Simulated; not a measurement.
**Lattice dynamics of CdC2 (built on the sites of a database entry of MgC2)**

Wanted: phonon frequencies of CdC2 (built on the sites of a database entry of MgC2) and what follows from them.

Method: DFT PBE, scalar-relativistic, plane waves, norm-conserving pseudopotentials.

This is a report of a sequence of runs, with most program output left out.

The structure was built from a prototype and need not be the compound's stable phase.

### 1. Set-up

The structure is tetragonal, space group P4_2/mnm (No. 136). Conventional cell: a = 4.002 Å, b = 4.002 Å, c = 5.052 Å, α = 90.00°, β = 90.00°, γ = 90.00°. Cd has 6 C at 2.19 to 2.60 Å nearest. Nearest to C lie 1 C at 1.27 Å and 3 Cd at 2.19 to 2.60 Å. Farther neighbours are not listed.

### 2. Rough relaxation

The start is far from rest, so a relaxation with loose tolerances brings it close first.

input.yaml reads:

```yaml
crystal:
  lattice:
    - [4.00216, 0.0, 0.0]
    - [0.0, 4.00216, 0.0]
    - [0.0, 0.0, 5.05195]
  atoms:
    - { symbol: Cd, position: [0.5, 0.5, 0.0] }
    - { symbol: Cd, position: [0.0, 0.0, 0.5] }
    - { symbol: C, position: [0.887655, 0.887655, 0.0] }
    - { symbol: C, position: [0.612345, 0.387655, 0.5] }
    - { symbol: C, position: [0.112345, 0.112345, 0.0] }
    - { symbol: C, position: [0.387655, 0.612345, 0.5] }
kpoints:
  mp_grid: { grid: [6, 6, 4] }
hamiltonian:
  xc: pbe
  pseudopotentials: { kind: nc }
scf:
  occupations: { method: gaussian, width: 0.1 }
output:
  forces: true
  stress: true
  eigenvalues: true
relax:
  adjacent_minimum: "off"
  f_tol: 0.05
  max_steps: 80
  cell: { stress_tol: 0.5 }
```

On the command line:

```sh
$ dft run input.yaml --threads 8 --pin off --max-ram 14336MiB --backend cpu --events-out ev --progress --plain --runs-dir out
```

Run time: 11 s. Hardware: 8 threads of Intel Xeon 6975P-C (Granite Rapids), shared host; peak memory 1 GiB; 81 s of CPU time.

The steps of the relaxation:

| step | energy less that of the first step (eV) | largest force component (eV/Å) | pressure (GPa) | volume (Å³) |
| --- | --- | --- | --- | --- |
| 1 | 0.0000 | 1.1530 | 6.25 | 80.92 |
| 2 | -0.3036 | 0.0909 | 1.32 | 86.74 |
| 3 | -0.3885 | 0.1316 | -0.14 | 89.35 |
| 4 | -0.4455 | 0.0645 | -0.56 | 91.23 |
| 5 | -0.4516 | 0.1825 | 0.58 | 91.04 |
| 6 | -0.4527 | 0.0277 | -0.01 | 91.24 |
| 7* | -0.4674 | 0.0289 | 0.34 | 91.24 |
| 8 | -0.4720 | 0.0033 | 0.13 | 92.20 |
| 9* | -0.4721 | 0.0028 | 0.13 | 92.20 |

Relaxation steps marked * repeat the geometry before them on a plane-wave basis chosen anew for their cell, so energy and pressure can jump there.

Forces are held to the 16 operations that the run works with; a distortion that breaks them can't arise in this run.

| cell as run | before | after | change |
| --- | --- | --- | --- |
| a (Å) | 4.002 | 3.970 | -0.8 % |
| b (Å) | 4.002 | 3.970 | -0.8 % |
| c (Å) | 5.052 | 5.850 | +15.8 % |
| volume (Å³/atom) | 13.49 | 15.37 | +13.9 % |

A gap read on the k-mesh alone can miss the band edges.

Numbers from this step:

* pressure: 0.1303 GPa
* gap on the k-mesh: 3.166 eV
* volume per atom: 15.37 Å³
* direct gap on mesh: 3.357 eV

In this step the volume went from 13.49 to 15.37 Å³/atom.

### 3. Bringing the structure to rest

Harmonic phonons are second derivatives at a point where the forces vanish, and they are wanted at zero stress, so atoms and cell are relaxed first.

input.yaml reads:

```yaml
crystal:
  lattice:
    - [3.9697702173, 0.0, 0.0]
    - [0.0, 3.9697702173, 0.0]
    - [0.0, 0.0, 5.8503821585]
  atoms:
    - { symbol: Cd, position: [0.5, 0.5, 0.0] }
    - { symbol: Cd, position: [0.0, 0.0, 0.5] }
    - { symbol: C, position: [0.8885804023, 0.8885804023, 0.0] }
    - { symbol: C, position: [0.6114195977, 0.3885804023, 0.5] }
    - { symbol: C, position: [0.1114195977, 0.1114195977, 0.0] }
    - { symbol: C, position: [0.3885804023, 0.6114195977, 0.5] }
kpoints:
  mp_grid: { grid: [6, 6, 4] }
hamiltonian:
  xc: pbe
  pseudopotentials: { kind: nc }
scf:
  occupations: { method: gaussian, width: 0.02 }
output:
  forces: true
  stress: true
  eigenvalues: true
relax:
  adjacent_minimum: "off"
  f_tol: 0.005
  max_steps: 80
  cell: { stress_tol: 0.05 }
```

Wall time 6.3 s (8 threads); peak memory 1 GiB; 47 s of CPU time.

The steps of the relaxation:

```csv
step,energy less that of the first step (eV),largest force component (eV/Å),pressure (GPa),volume (Å³)
1,0.0000,0.0031,0.13,92.20
2,-0.0008,0.0066,-0.13,92.89
3,-0.0010,0.0064,0.00,92.94
4,-0.0010,0.0001,0.00,92.96
5*,-0.0011,0.0001,0.00,92.96
```

Relaxation steps marked * repeat the geometry before them on a plane-wave basis chosen anew for their cell, so energy and pressure can jump there.

Forces are held to the 16 operations that the run works with; a distortion that breaks them can't arise in this run.

```csv
"conventional cell, symmetrised",before,after,change
a (Å),3.970,3.965,-0.1 %
b (Å),3.970,3.965,-0.1 %
c (Å),5.850,5.913,+1.1 %
volume (Å³/atom),15.37,15.49,+0.8 %
```

Final coordinates:

```xyz
6
Lattice="3.9651 0.0000 0.0000 0.0000 3.9651 0.0000 0.0000 0.0000 5.9125" Properties=species:S:1:pos:R:3 pbc="T T T"
Cd    1.9826    1.9826    0.0000
Cd    0.0000    0.0000    2.9563
C     3.5229    3.5229    0.0000
C     2.4248    1.5403    2.9563
C     0.4422    0.4422    0.0000
C     1.5403    2.4248    2.9563
```

Numbers from this step:

```
pressure           : -4.90e-4 GPa
gap on the k-mesh  : 3.197 eV
volume per atom    : 15.49 Å³
direct gap on mesh : 3.367 eV
```

In this step the volume went from 15.37 to 15.49 Å³/atom.

### 4. Relaxing to small forces for the phonons

Phonons need a cell at rest on their own settings, so the relaxation is repeated with tight tolerances on forces and stress, using the mesh and the filling of the phonon run that follows.

input.yaml reads:

```yaml
crystal:
  lattice:
    - [3.9651099776, 0.0, 0.0]
    - [0.0, 3.9651099776, 0.0]
    - [0.0, 0.0, 5.9125324408]
  atoms:
    - { symbol: Cd, position: [0.5, 0.5, 0.0] }
    - { symbol: Cd, position: [0.0, 0.0, 0.5] }
    - { symbol: C, position: [0.8884665355, 0.8884665355, 0.0] }
    - { symbol: C, position: [0.6115334645, 0.3884665355, 0.5] }
    - { symbol: C, position: [0.1115334645, 0.1115334645, 0.0] }
    - { symbol: C, position: [0.3884665355, 0.6115334645, 0.5] }
kpoints:
  mp_grid: { grid: [8, 8, 4] }
hamiltonian:
  xc: pbe
  pseudopotentials: { kind: nc }
scf:
  occupations: { method: fixed }
output:
  forces: true
  stress: true
  eigenvalues: true
  write_density: true
  write_potential: true
  elf: true
  volumetric_format: npy
relax:
  adjacent_minimum: "off"
  f_tol: 0.001
  max_steps: 60
  cell: { stress_tol: 0.01 }
```

Elapsed: 4.8 s, on 8 threads; peak memory 1.1 GiB; 36 s of CPU time.

Little changed from the start: no atom moved by 0.005 Å and no cell edge by 0.1 %.

This step gave:

```yaml
pressure: -3.12e-4 GPa
gap_on_the_k_mesh: 3.096 eV
direct_gap_on_mesh: 3.303 eV
```

ELF in the ab plane at fractional z = 0.000, with atoms of Cd and C within 0.2 Å of it. It is the smooth field of the valence electrons, not physical close to the nuclei.

Values, 14 rows by 14 columns, each cell a mean:
```
0.82 0.86 0.78 0.69 0.53 0.26 0.10 0.13 0.39 0.74 0.78 0.44 0.10 0.35
0.67 0.81 0.74 0.55 0.30 0.12 0.09 0.16 0.41 0.79 0.87 0.55 0.06 0.10
0.66 0.70 0.54 0.28 0.12 0.11 0.14 0.17 0.24 0.59 0.87 0.85 0.55 0.44
0.69 0.55 0.28 0.12 0.13 0.23 0.31 0.31 0.23 0.28 0.62 0.87 0.87 0.78
0.53 0.30 0.12 0.12 0.24 0.47 0.63 0.65 0.54 0.29 0.28 0.59 0.79 0.74
0.20 0.11 0.10 0.17 0.38 0.69 0.68 0.57 0.72 0.54 0.23 0.24 0.41 0.39
0.08 0.10 0.13 0.18 0.42 0.72 0.43 0.14 0.57 0.65 0.31 0.17 0.16 0.13
0.21 0.33 0.30 0.19 0.33 0.68 0.64 0.43 0.68 0.63 0.31 0.14 0.09 0.10
0.52 0.68 0.64 0.36 0.23 0.47 0.68 0.72 0.69 0.47 0.23 0.11 0.12 0.26
0.72 0.81 0.87 0.76 0.40 0.23 0.33 0.42 0.38 0.24 0.13 0.12 0.30 0.53
0.64 0.58 0.77 0.90 0.76 0.36 0.19 0.18 0.17 0.12 0.12 0.28 0.55 0.69
0.46 0.12 0.31 0.77 0.87 0.64 0.30 0.13 0.10 0.12 0.28 0.54 0.74 0.78
0.63 0.18 0.12 0.58 0.81 0.68 0.33 0.10 0.11 0.30 0.55 0.70 0.81 0.86
0.83 0.63 0.46 0.64 0.72 0.52 0.21 0.08 0.20 0.53 0.69 0.66 0.67 0.82
```
Columns run along a (4.0 Å), rows up along b (4.0 Å). Atoms in or near the plane, at fractional coordinates: Cd at (0.50, 0.50), C at (0.89, 0.89), C at (0.11, 0.11).

Electrostatic potential energy in the ab plane at fractional z = 0.000, with atoms of Cd and C within 0.2 Å of it. With pseudopotentials it is smooth inside the atoms' cores, unlike the true potential.

Values in eV, 14 rows by 14 columns, each cell a mean:
```
 -27   -6   -1    5    9   11   11   11   11    7   -6  -43  -77  -67
 -29    0    8    9   10   10   10   10   10    6   -8  -47  -94  -77
 -11    5   10   10    9    7    5    5    6    6    0  -24  -47  -43
   4    9   10    9    6    0   -6   -8   -4    2    4    0   -8   -6
   9   10   10    7   -1  -18  -44  -59  -38  -11    2    6    6    7
  11   11    9    4  -10  -62 -136 -164 -120  -38   -4    6   10   11
  11   11    9    3  -17  -98 -166 -169 -164  -59   -8    5   10   11
  11   11    9    4  -12  -73 -148 -166 -136  -44   -6    5   10   11
  10    9    8    5   -4  -29  -73  -98  -62  -18    0    7   10   11
   4    0    1    4    3   -4  -12  -17  -10   -1    6    9   10    9
 -15  -33  -30   -9    4    5    4    3    4    7    9   10    9    5
 -41  -77  -69  -30    1    8    9    9    9   10   10   10    8   -1
 -45  -86  -77  -33    0    9   11   11   11   10    9    5    0   -6
 -29  -45  -41  -15    4   10   11   11   11    9    4  -11  -29  -27
```
Columns run along a (4.0 Å; values clipped at the 3rd and 97th percentile), rows up along b (4.0 Å). Atoms in or near the plane, at fractional coordinates: Cd at (0.50, 0.50), C at (0.89, 0.89), C at (0.11, 0.11).

Valence density in the ab plane at fractional z = 0.000, with atoms of Cd and C within 0.2 Å of it. It is the smooth field of the valence electrons, not physical close to the nuclei.

Values in e/Å³, 14 rows by 14 columns, each cell a mean:
```
 2  2  1  1  0  0  0  0  0  0  1  1  1  2
 2  1  1  0  0  0  0  0  0  0  1  2  1  1
 1  1  0  0  0  0  0  0  0  1  1  2  2  1
 1  0  0  0  0  1  1  1  1  1  1  1  1  1
 0  0  0  0  1  2  5  6  4  1  1  1  0  0
 0  0  0  0  1  7 13 14 12  4  1  0  0  0
 0  0  0  0  2 10 13  7 14  6  1  0  0  0
 0  0  0  0  2  8 14 13 13  5  1  0  0  0
 0  0  0  0  1  3  8 10  7  2  1  0  0  0
 1  1  1  1  1  1  2  2  1  1  0  0  0  0
 1  1  2  1  1  0  0  0  0  0  0  0  0  1
 2  1  2  2  1  0  0  0  0  0  0  0  1  1
 2  2  1  1  1  0  0  0  0  0  0  1  1  2
 3  2  2  1  1  0  0  0  0  0  1  1  2  2
```
Columns run along a (4.0 Å), rows up along b (4.0 Å). Atoms in or near the plane, at fractional coordinates: Cd at (0.50, 0.50), C at (0.89, 0.89), C at (0.11, 0.11).

The largest force component left is 0.093 meV/Å and the pressure is 0.000 GPa, within the tolerances set. The cell now holds 15.49 Å³/atom.

### 5. Modes at Γ

The zone centre comes first: it holds the modes that light can see, as far as symmetry allows. The response to a homogeneous field gives the Born charges and the dielectric tensor.

input.yaml, as its differences from that of step 4:

```diff
@@ -20,13 +20,6 @@
 output:
-  forces: true
-  stress: true
   eigenvalues: true
-  write_density: true
-  write_potential: true
-  elf: true
-  volumetric_format: npy
-relax:
-  adjacent_minimum: "off"
-  f_tol: 0.001
-  max_steps: 60
-  cell: { stress_tol: 0.01 }
+phonons:
+  method: dfpt
+  dielectric: true
+  rigid_motions: translations
```

It took 83 s on 8 threads; peak memory 6 GiB; 10 min of CPU time.

Numbers from this step:

```yaml
sum_rule_residual_before_enforcement: 4.51e-4 eV/Å²
miss_of_the_charge_sum_rule: 1.54e-4 e
estimated_error_of_the_dielectric_tensor: 0.01745
estimated_error_of_the_born_charges: 0.02359 e
point_group: 4/mmm
highest_optical_mode_at_the_zone_centre_no_lo_to_term: 1948 cm⁻¹
lowest_optical_zone_centre_mode: -79.6 cm⁻¹
mean_high_frequency_dielectric_constant: 4.824
largest_born_charge_third_of_the_trace: 2.368 e
top_of_the_zone_centre_spectrum_with_the_field: 1948 cm⁻¹
```

Without the LO-TO term. Patterns of degenerate modes are one choice out of their space. Modes at Γ, with each element's share of the kinetic energy (negative means imaginary):

| mode | frequency (cm⁻¹) | symmetry | Cd % | C % |
| --- | --- | --- | --- | --- |
| 1 | -79.6 | Eu | 35 | 65 |
| 2 | -79.6 | Eu | 35 | 65 |
| 3 | -64.1 | A2u | 18 | 82 |
| 4 | 0.0 | acoustic | 82 | 18 |
| 5 | 0.0 | acoustic | 82 | 18 |
| 6 | 0.0 | acoustic | 82 | 18 |
| 7 | 45.5 | B1u | 98 | 2 |
| 8 | 60.9 | Eu | 66 | 34 |
| 9 | 60.9 | Eu | 66 | 34 |
| 10 | 252.7 | Eg | 0 | 100 |
| 11 | 252.7 | Eg | 0 | 100 |
| 12 | 286.6 | B1u | 2 | 98 |
| 13 | 366.2 | B1g | 0 | 100 |
| 14 | 373.5 | A2g | 0 | 100 |
| 15 | 453.5 | Eu | 17 | 83 |
| 16 | 453.5 | Eu | 17 | 83 |
| 17 | 1947.0 | A1g | 0 | 100 |
| 18 | 1948.1 | B2g | 0 | 100 |

Displacements in mode 2 (-79.6 cm⁻¹), the largest set to 1:
```
Cd1  0.33 -0.31  0.00
Cd2 -0.13  0.05  0.00
C3  -0.97  1.00  0.00
C4   0.01  0.23  0.00
C5  -0.97  1.00  0.00
C6   0.01  0.23  0.00
```

Displacements in mode 14 (373.5 cm⁻¹), the largest set to 1:
```
Cd1  0.00  0.00  0.00
Cd2  0.00  0.00  0.00
C3   1.00 -1.00  0.00
C4   1.00  1.00  0.00
C5  -1.00  1.00  0.00
C6  -1.00 -1.00  0.00
```

Optical modes at the zone centre, without and with the macroscopic field of the longitudinal modes; each column is sorted by frequency, so a row need not hold one and the same mode. Modes with and without the field, by row:

```
rank among optical modes  no field (cm⁻¹)  q along (1, 0, 0) (cm⁻¹)  q along (0, 0, 1) (cm⁻¹)
                       1            -79.6                     -79.6                     -79.6
                       2            -79.6                     -64.1                     -79.6
                       3            -64.1                      45.5                      45.5
                       4             45.5                      51.4                      60.9
                       5             60.9                      60.9                      60.9
                       6             60.9                     170.8                     252.7
                       7            252.7                     252.7                     252.7
                       8            252.7                     252.7                       256
                       9            286.6                     286.6                     286.6
                      10            366.2                     366.2                     366.2
                      11            373.5                     373.5                     373.5
                      12            453.5                     453.5                     453.5
                      13            453.5                       481                     453.5
                      14             1947                      1947                      1947
                      15             1948                      1948                      1948
```

Born charge (rows field, columns displacement) (e), principal values of the symmetric part by kind of site:

| atom | atoms with these values | low | middle | high | mean |
| --- | --- | --- | --- | --- | --- |
| Cd1 | 2 | 2.16 | 2.34 | 2.60 | 2.37 |
| C3 | 4 | -1.35 | -1.17 | -1.03 | -1.18 |

In full for C3:

```
-1.19  0.16  0.00
 0.16 -1.19  0.00
 0.00  0.00 -1.17
```

High-frequency dielectric tensor:

```
5.13 0.00 0.00
0.00 5.13 0.00
0.00 0.00 4.22
```

Transverse modes; imaginary modes are left out. Infrared lines, with heights relative to the strongest:

```
position (cm⁻¹)  relative intensity
             46                 0.0
             61                  14
            253                 0.0
            287                 0.0
            366                 0.0
            374                 0.0
            454                 100
           1947                 0.0
           1948                 0.0
```

Before it was imposed, the acoustic sum rule was missed by 4.5e-4 eV/Å² and the charge sum rule by 1.5e-4 e. Small misses are needed for a sound result but don't prove that mesh and cutoff are converged. The lowest optical mode is imaginary, 79.6i cm⁻¹, so the energy falls along it.

(Part 1 of 2 ends here.)

[Logs are printed without paths, hosts, clocks, repeated set-up lines and the standing remarks that a program may print on its own settings, such as how far it seeks lower states.]

[Hosts, paths, dates, database ids (printed as entryN), source tags and the programs' standing remarks are cut or masked in the printed files.]
